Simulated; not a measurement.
```cif
data_bes
_symmetry_space_group_name_H-M 'P6_3/mmc'
_symmetry_Int_Tables_number 194
_cell_length_a 3.2710
_cell_length_b 3.2710
_cell_length_c 5.2066
_cell_angle_alpha 90.000
_cell_angle_beta 90.000
_cell_angle_gamma 120.000
_cell_volume 48.24
loop_
_atom_site_label
_atom_site_type_symbol
_atom_site_symmetry_multiplicity
_atom_site_Wyckoff_symbol
_atom_site_fract_x
_atom_site_fract_y
_atom_site_fract_z
_atom_site_occupancy
Be1 Be 2 a 0.00000 0.00000 0.00000 1
S1 S 2 c 0.33333 0.66667 0.25000 1
_calc_subject 'BeS (model cell, started as NiAs type): the cell at rest'
_calc_method 'DFT PBEsol, scalar-relativistic, plane waves, PAW; PAW set soft_1'
_calc_program 'unnamed code'
_calc_settings_of_one_run 'cutoff 420 eV, 12×12×8 k-mesh, fixed occupations, PAW set soft 1'
_calc_cost '5 runs, 7.9 s in all on 4 threads of Arm Neoverse V2, shared host (the runs of this entry)'
_calc_notes 'The structure was built from a prototype and need not be the compound’s stable phase. The PAW files were made for PBE and serve the other functionals too. The starting cell was built on a prototype and not taken from a measurement, so the phase need not exist.'
_calc_space_group_after_relaxation_within_0p01_a 'P6_3/mmc'
_calc_lattice_constant_a '3.271 Å'
_calc_lattice_constant_b '3.271 Å'
_calc_lattice_constant_c '5.207 Å'
_calc_volume_per_atom '12.1 Å³'
_calc_gap_on_the_k_mesh '1.39 eV'
```

[Logs are printed without paths, hosts, clocks, repeated set-up lines and the standing remarks that a program may print on its own settings, such as how far it seeks lower states.]

[Hosts, paths, dates, database ids (printed as entryN), source tags and the programs' standing remarks are cut or masked in the printed files.]
